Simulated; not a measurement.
# How the conductance of TaC/SiC/TaC changes with thickness, part 2 of 7

Aim: the conductance of TaC/SiC/TaC junctions as the barrier thickens. Both electrodes are TaC rock salt(111); the barrier is SiC zinc blende(111) (whole bilayers). In the first transport cell, after relaxation, the nearest pair of electrode and barrier is C–C at 3.03 Å, at a slant, too long for a bond, at the lower face and C–Si at 1.86 Å, along the normal, at the upper one. A gap without bonds adds to the barrier. All share a net of side 3.168 Å, which strains the lower electrode by +0.0 % and the barrier by +2.3 %, against typed lattice constants near PBE's. The first steps treat the bulk electrodes alone.

PBE DFT, plane waves, PAW files (the session's first sound run).

So far: The starting structure; Layer spacing of the electrode.

## 3. Relaxing the interfaces

System of this step: TaC/SiC/TaC. The cell holds 14 atoms: 4 Ta, 7 C and 3 Si. Cell: a = 3.168 Å, b = 3.168 Å, c = 32.378 Å, α = 90.0°, β = 90.0°, γ = 120.0°. Vacuum lies along c.

The starting distances are typed guesses, too rough for a quantity that is exponential in distance. A short slab in vacuum serves: only the barrier and the layers next to it are taken over, and later cells can add or drop layers in the barrier's middle. The dipole correction removes the field that unlike faces would set up across the vacuum.

The input, input.yaml:

```yaml
crystal:
  lattice:
    - [3.168, 0.0, 0.0]
    - [-1.584, 2.7435684792, 0.0]
    - [0.0, 0.0, 32.3779568915]
  atoms:
    - { symbol: Ta, position: [0.33333333, 0.66666667, 0.2470816805] }
    - { symbol: C, position: [0.66666667, 0.33333333, 0.2870230029] }
    - { symbol: Ta, position: [0.0, 0.0, 0.3269643254] }
    - { symbol: C, position: [0.33333333, 0.66666667, 0.3669056478] }
    - { symbol: C, position: [0.66666667, 0.33333333, 0.4008793789] }
    - { symbol: Si, position: [0.0, 0.0, 0.4200921978] }
    - { symbol: C, position: [0.0, 0.0, 0.4777306544] }
    - { symbol: Si, position: [0.33333333, 0.66666667, 0.4969434733] }
    - { symbol: C, position: [0.33333333, 0.66666667, 0.55458193] }
    - { symbol: Si, position: [0.66666667, 0.33333333, 0.5737947489] }
    - { symbol: C, position: [0.66666667, 0.33333333, 0.6330943522] }
    - { symbol: Ta, position: [0.0, 0.0, 0.6730356746] }
    - { symbol: C, position: [0.33333333, 0.66666667, 0.7129769971] }
    - { symbol: Ta, position: [0.66666667, 0.33333333, 0.7529183195] }
kpoints:
  mp_grid: { grid: [8, 8, 1] }
scf:
  occupations: { method: fermi_dirac, width: 0.1 }
  max_iter: 150
hamiltonian:
  xc: pbe
efield:
  axis: 3
  dipole_correction: true
relax:
  f_tol: 0.04
  max_steps: 60
output:
  forces: true
```

The run is started by

```bash
$ dft run input.yaml --threads 4 --pin off --max-ram 12288MiB --backend cpu --events-out ev --progress --plain --runs-dir out
```

Numbers of over 12 decimals in the logs are rounded to 6 here.

What it wrote:

```text
[...]
Crystal: 14 atoms, lattice volume = 281.417 Å³
Basis set: ecut = 420 eV, 5461 PW (Γ), exchange–correlation on 48×48×450 points (8 copies of the dense FFT grid, shifted against one another)
Bands: 60, of which v1, the nominal top of the filled ones, is band 46 counted from 1 (45 counted from 0)
Symmetry: 6 space group operations
[...]
k-points: 10 of 64 (time reversal used)
[...]
SCF iter   1: F=—  HF=-43387.187616 eV  |F-HF|=—  |Δ(HF+E_count)|=         —  Δρ=1.41e-2  dr2=2.84e1  ethr=1.77e-3  p=-0.038 e·Å  D=-2.41e-2 V/Å  ΔV_dip=0.78 eV  dr2_dipole=3.24e1  V_vac-E_F(+/−)=5.72/4.94 eV  ⟨swp⟩=8.3  Hψ=3050  notcnv=0  defer=5
efield: sawtooth ramp at fractional position 0.9500 (placed from the atoms, in the widest stretch of the axis that holds none; the zero of the levels goes with the place), width 0.1000; the density the first Hamiltonian is built on has a dipole p = -0.038 e·Å; the dipole correction subtracts the counter field D = -2.41e-2 V/Å, which shifts the + side's vacuum level by +0.78 eV against the − side's; the planar-averaged density in the ramp window peaks in size at 1.2e-4 e/Å³
[...]
SCF iter   2: F=—  HF=-43386.940221 eV  |F-HF|=—  |Δ(HF+E_count)|=   2.47e-1  Δρ=5.41e-3  dr2=8.41e-1  ethr=1.77e-3  p=-0.002 e·Å  D=-1.48e-3 V/Å  ΔV_dip=0.05 eV  dr2_dipole=7.59e-1  V_vac-E_F(+/−)=4.93/4.88 eV  ⟨swp⟩=3.1  Hψ=858  notcnv=0  defer=12
[...]
SCF iter   8: F=-43386.918691 eV  HF=-43386.918692 eV  |F-HF|=1.06e-6  |Δ(HF+E_count)|=   1.60e-6  Δρ=2.10e-5  dr2=2.21e-6  ethr=4.35e-8  p=-0.000 e·Å  D=-1.03e-4 V/Å  ΔV_dip=0.00 eV  dr2_dipole=2.06e-7  V_vac-E_F(+/−)=4.82/4.82 eV  ⟨swp⟩=5.0  Hψ=2181  notcnv=0
SCF 1 converged in 8 iterations: F = -43386.918691 eV  dr2 = 2.21e-6
[...]
relax step   1: F+E_penalty+E_count = -43386.91869057 eV  Δ(F+E_penalty+E_count) = +0.000e0 eV  max|allowed force component| = 3.486e0 eV/Å  Δτ_max = 0.0000 Å  (8 SCF iters, dr2 threshold 4.00e-5 eV, accepted)
[...]
SCF iter   1: F=—  HF=-43388.777742 eV  |F-HF|=—  |Δ(HF+E_count)|=         —  Δρ=1.79e-2  dr2=2.63e1  ethr=3.10e-3  p=-0.000 e·Å  D=-1.02e-4 V/Å  ΔV_dip=0.00 eV  dr2_dipole=1.99e1  V_vac-E_F(+/−)=5.02/5.02 eV  ⟨swp⟩=6.4  Hψ=1868  notcnv=0  defer=6
efield: sawtooth ramp at fractional position 0.9500 (handed on by an earlier solve), width 0.1000; the density the first Hamiltonian is built on has a dipole p = -0.000 e·Å; the dipole correction subtracts the counter field D = -1.02e-4 V/Å, which shifts the + side's vacuum level by +0.00 eV against the − side's; the planar-averaged density in the ramp window peaks in size at 1.1e-5 e/Å³
[...]
SCF iter   2: F=—  HF=-43388.428864 eV  |F-HF|=—  |Δ(HF+E_count)|=   3.49e-1  Δρ=8.47e-3  dr2=2.45e0  ethr=3.10e-3  p=-0.003 e·Å  D=-1.93e-3 V/Å  ΔV_dip=0.06 eV  dr2_dipole=7.68e-1  V_vac-E_F(+/−)=4.72/4.66 eV  ⟨swp⟩=2.8  Hψ=970  notcnv=0  defer=24
[...]
SCF iter   7: F=-43388.366447 eV  HF=-43388.366480 eV  |F-HF|=3.23e-5  |Δ(HF+E_count)|=   2.55e-6  Δρ=5.24e-5  dr2=3.49e-5  ethr=1.09e-7  p=-0.007 e·Å  D=-4.64e-3 V/Å  ΔV_dip=0.15 eV  dr2_dipole=6.49e-7  V_vac-E_F(+/−)=4.85/4.70 eV  ⟨swp⟩=3.9  Hψ=2411  notcnv=0
SCF 2 converged in 7 iterations: F = -43388.366447 eV  dr2 = 3.49e-5
[...]
relax step   2: F+E_penalty+E_count = -43388.36644736 eV  Δ(F+E_penalty+E_count) = -1.448e0 eV  max|allowed force component| = 2.811e0 eV/Å  Δτ_max = 0.1949 Å  (7 SCF iters, dr2 threshold 1.00e-4 eV, accepted)
SCF iter   1: F=—  HF=-43389.439444 eV  |F-HF|=—  |Δ(HF+E_count)|=         —  Δρ=1.75e-2  dr2=9.30e0  ethr=3.10e-3  p=-0.007 e·Å  D=-4.64e-3 V/Å  ΔV_dip=0.15 eV  dr2_dipole=8.72e0  V_vac-E_F(+/−)=4.94/4.79 eV  ⟨swp⟩=5.5  Hψ=1791  notcnv=0  defer=14
[...]
SCF iter   6: F=-43389.195847 eV  HF=-43389.195893 eV  |F-HF|=4.65e-5  |Δ(HF+E_count)|=   8.44e-6  Δρ=5.71e-5  dr2=4.22e-5  ethr=1.09e-7  p=-0.007 e·Å  D=-4.37e-3 V/Å  ΔV_dip=0.14 eV  dr2_dipole=1.15e-5  V_vac-E_F(+/−)=4.88/4.74 eV  ⟨swp⟩=4.0  Hψ=2472  notcnv=0
SCF 3 converged in 6 iterations: F = -43389.195847 eV  dr2 = 4.22e-5
relax step   3: F+E_penalty+E_count = -43389.19584680 eV  Δ(F+E_penalty+E_count) = -8.294e-1 eV  max|allowed force component| = 2.309e0 eV/Å  Δτ_max = 0.1979 Å  (6 SCF iters, dr2 threshold 1.00e-4 eV, accepted)
[...]
relax step   4: F+E_penalty+E_count = -43389.62932255 eV  Δ(F+E_penalty+E_count) = -4.335e-1 eV  max|allowed force component| = 5.645e-1 eV/Å  Δτ_max = 0.2000 Å  (6 SCF iters, dr2 threshold 1.00e-4 eV, accepted)
[...]
relax step   5: F+E_penalty+E_count = -43389.72305817 eV  Δ(F+E_penalty+E_count) = -9.374e-2 eV  max|allowed force component| = 1.867e-1 eV/Å  Δτ_max = 0.2000 Å  (7 SCF iters, dr2 threshold 1.99e-5 eV, accepted)
[...]
relax step   6: F+E_penalty+E_count = -43389.71616171 eV  Δ(F+E_penalty+E_count) = +6.896e-3 eV  max|allowed force component| = 7.014e-1 eV/Å  Δτ_max = 0.1724 Å  (8 SCF iters, dr2 threshold 2.18e-6 eV, rejected (line search))
[...]
relax step   7: F+E_penalty+E_count = -43389.74153904 eV  Δ(F+E_penalty+E_count) = -1.848e-2 eV  max|allowed force component| = 5.498e-2 eV/Å  Δτ_max = 0.0838 Å  (8 SCF iters, accepted)
SCF iter   1: F=—  HF=-43389.751556 eV  |F-HF|=—  |Δ(HF+E_count)|=         —  Δρ=3.75e-3  dr2=1.65e-1  ethr=3.07e-3  p=-0.005 e·Å  D=-3.15e-3 V/Å  ΔV_dip=0.10 eV  dr2_dipole=1.09e-3  V_vac-E_F(+/−)=4.90/4.79 eV  ⟨swp⟩=3.0  Hψ=973  notcnv=0  defer=18
[...]
SCF iter   8: F=-43389.743514 eV  HF=-43389.743514 eV  |F-HF|=5.51e-8  |Δ(HF+E_count)|=   6.65e-8  Δρ=1.80e-6  dr2=4.04e-8  ethr=1.09e-10  p=-0.005 e·Å  D=-3.28e-3 V/Å  ΔV_dip=0.11 eV  dr2_dipole=2.89e-8  V_vac-E_F(+/−)=4.88/4.78 eV  ⟨swp⟩=5.4  Hψ=2198  notcnv=0
[...]
SCF 8 converged in 8 iterations: F = -43389.743514 eV  dr2 = 4.04e-8
relax step   8: F+E_penalty+E_count = -43389.74351409 eV  Δ(F+E_penalty+E_count) = -1.975e-3 eV  max|allowed force component| = 2.872e-2 eV/Å  Δτ_max = 0.0374 Å  (8 SCF iters, accepted)
SCF converged after 8 iterations
Free energy (F): -43389.743514 eV
[...]
Internal energy: -43389.500119 eV  (E = F + TS)
E sigma→0 (E₀):  -43389.621816 eV
Entropy (-TS):   -0.243395 eV (-17.385 meV/atom)
Fermi energy:    5.977840 eV
Dipole field:    D = -0.003091 V/Å  (p = -0.004807 e·Å, saw-weighted, corrected)
Work function:   Φ+ = 4.8790 eV   Φ− = 4.7790 eV
Levels:          The Fermi level and band energies are counted from a zero that moves with the ramp; work functions are not
Vacuum region:   at the solve's end the planar-averaged density reaches 1.03e-5 e/Å³ inside the ramp window [0.9132, 0.0750] (bound 1e-5 e/Å³), and -2.14e-6 e/Å³ on another of its planes
[...]
--- Forces (eV/Å), atoms counted from 1 ---
  atom   1  Ta     0.00000000     0.00000000    -0.02871764
  atom   2  C      0.00000000    -0.00000000     0.00059750
  atom   3  Ta     0.00000000     0.00000000     0.01501580
  atom   4  C      0.00000000     0.00000000     0.00249584
  atom   5  C      0.00000000     0.00000000    -0.00807656
  atom   6  Si     0.00000000    -0.00000000     0.00563410
  atom   7  C      0.00000000     0.00000000     0.02278542
  atom   8  Si     0.00000000    -0.00000000    -0.01529850
  atom   9  C      0.00000000     0.00000000     0.00073485
  atom  10  Si     0.00000000    -0.00000000    -0.00727360
  atom  11  C     -0.00000000     0.00000000     0.00872027
  atom  12  Ta     0.00000000    -0.00000000    -0.00451662
  atom  13  C      0.00000000     0.00000000    -0.00210310
  atom  14  Ta     0.00000000    -0.00000000     0.00998402
  max |Σ_I F_I| component: 1.82e-5 eV/Å
--- Relaxed structure (8 steps of the walk, 7 accepted, 0 SCFs on fresh bases) ---
  F+E_penalty+E_count = -43389.74351409 eV   max|allowed force component| = 2.872e-2 eV/Å
  atoms:
    - { symbol: Ta, position: [0.333333, 0.666667, 0.231394] }
    - { symbol: C, position: [0.666667, 0.333333, 0.263838] }
    - { symbol: Ta, position: [-6.126916520196608e-18, 0, 0.310765] }
    - { symbol: C, position: [0.333333, 0.666667, 0.341450] }
    - { symbol: C, position: [0.666667, 0.333333, 0.415950] }
    - { symbol: Si, position: [2.4681754996183755e-18, 0, 0.426618] }
    - { symbol: C, position: [3.713910409741288e-18, 0, 0.487550] }
    - { symbol: Si, position: [0.333333, 0.666667, 0.506176] }
    - { symbol: C, position: [0.333333, 0.666667, 0.564771] }
    - { symbol: Si, position: [0.666667, 0.333333, 0.584076] }
    - { symbol: C, position: [0.666667, 0.333333, 0.641420] }
    - { symbol: Ta, position: [1.1878269475570567e-18, 0, 0.676176] }
    - { symbol: C, position: [0.333333, 0.666667, 0.719502] }
    - { symbol: Ta, position: [0.666667, 0.333333, 0.754337] }
```

The job ended after 23 s (4 threads of Arm Neoverse V2, shared host; peak memory 0.73 GiB).

The steps of the relaxation:

```
step  energy less that of the first step (eV)  largest force component (eV/Å)
   1                                   0.0000                          3.4862
   2                                  -1.4478                          2.8110
   3                                  -2.2772                          2.3090
   4                                  -2.7106                          0.5645
   5                                  -2.8044                          0.1867
   6                                  -2.7975                          0.7014
   7                                  -2.8228                          0.0550
   8                                  -2.8248                          0.0287
```

Relaxation step 6 was tried and not accepted.

The run keeps the 6 symmetry operations that it works with, so distortions that break them were not tested.

The atoms that moved most (Å):

```
atom     dx     dy      dz  length
  C4  0.000  0.000  -0.824   0.824
  C2  0.000  0.000  -0.751   0.751
 Ta3  0.000  0.000  -0.524   0.524
 Ta1  0.000  0.000  -0.508   0.508
  C5  0.000  0.000   0.488   0.488
Si10  0.000  0.000   0.333   0.333
  C9  0.000  0.000   0.330   0.330
  C7  0.000  0.000   0.318   0.318
```

This step gave:

- free energy: -43389.7435 eV
- Fermi energy: 5.978 eV

The largest force component on a free atom ends at 0.029 eV/Å. At one or more of this run's solves the program warned of density in the dipole ramp over its bound, where dipole, forces and levels can be off.

(Part 2 of 7 ends here.)

[Logs are printed without paths, hosts, clocks, repeated set-up lines and the standing remarks that a program may print on its own settings, such as how far it seeks lower states.]

[Hosts, paths, dates, database ids (printed as entryN), source tags and the programs' standing remarks are cut or masked in the printed files.]
